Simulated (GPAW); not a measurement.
### STM contrast on 1T-SrClBr monolayer

The cell holds 3 atoms: 1 Br, 1 Sr and 1 Cl. Cell: a = 4.517 Å, b = 4.517 Å, c = 16.985 Å, α = 90.0°, β = 90.0°, γ = 120.0°. Vacuum lies along c.

| Item | Value |
| --- | --- |
| method | GPAW, PAW setups; slab in vacuum (and 1 further level or step) |
| program | GPAW 26.7.0 |
| settings of one run | mode pw, cutoff 400 eV, PBE, k mesh (9, 9), fermi-dirac smearing, smearing width 0.05 eV, nbands 160, dipole on, probe 4.8 Å, height 4 Å, vac 7 Å, STM (-1, 1) V |
| cost | 3 runs, 6.1 min in all on 1 thread of AMD EPYC 7R13 (Zen 3), shared host (the runs of this entry) |
| notes | The levels nearest the Fermi level on the mesh lie 5.30 eV apart, so the slab is gapped there: the smearing puts the Fermi level inside the gap, and from either face the ionisation energy is the work function plus 2.5 eV. Both are Kohn-Sham levels on the mesh, and semilocal gaps are too small, so the affinity tends to come out too large and the ionisation energy too small. The relaxation of atoms and cell ran in a fully periodic cell without the dipole layer, so the atoms of this polar layer felt a small spurious field. The layer’s cell and atoms come from the relaxation; spin-orbit coupling and temperature are left out. |
| work function, upper and lower face (Fermi level placed in the gap by the smearing) | 4.897 and 5.328 eV |
| ionisation energy from the upper face (highest filled level on the mesh) | 7.42 eV |
| electron affinity from the upper face (lowest empty Kohn-Sham level on the mesh) | 2.12 eV |
| dipole along the normal | 0.0420 e Å |

With plane waves and PBE the ionisation energy from the upper face is 7.42 eV and the Kohn-Sham electron affinity 2.12 eV. The two faces differ by 0.43 eV, the step that the slab's dipole makes (e p/(ε0 A) gives 0.43 eV), so the dipole layer is needed.

[Hosts, paths, dates, database ids (printed as entryN), source tags and the programs' standing remarks are cut or masked in the printed files.]
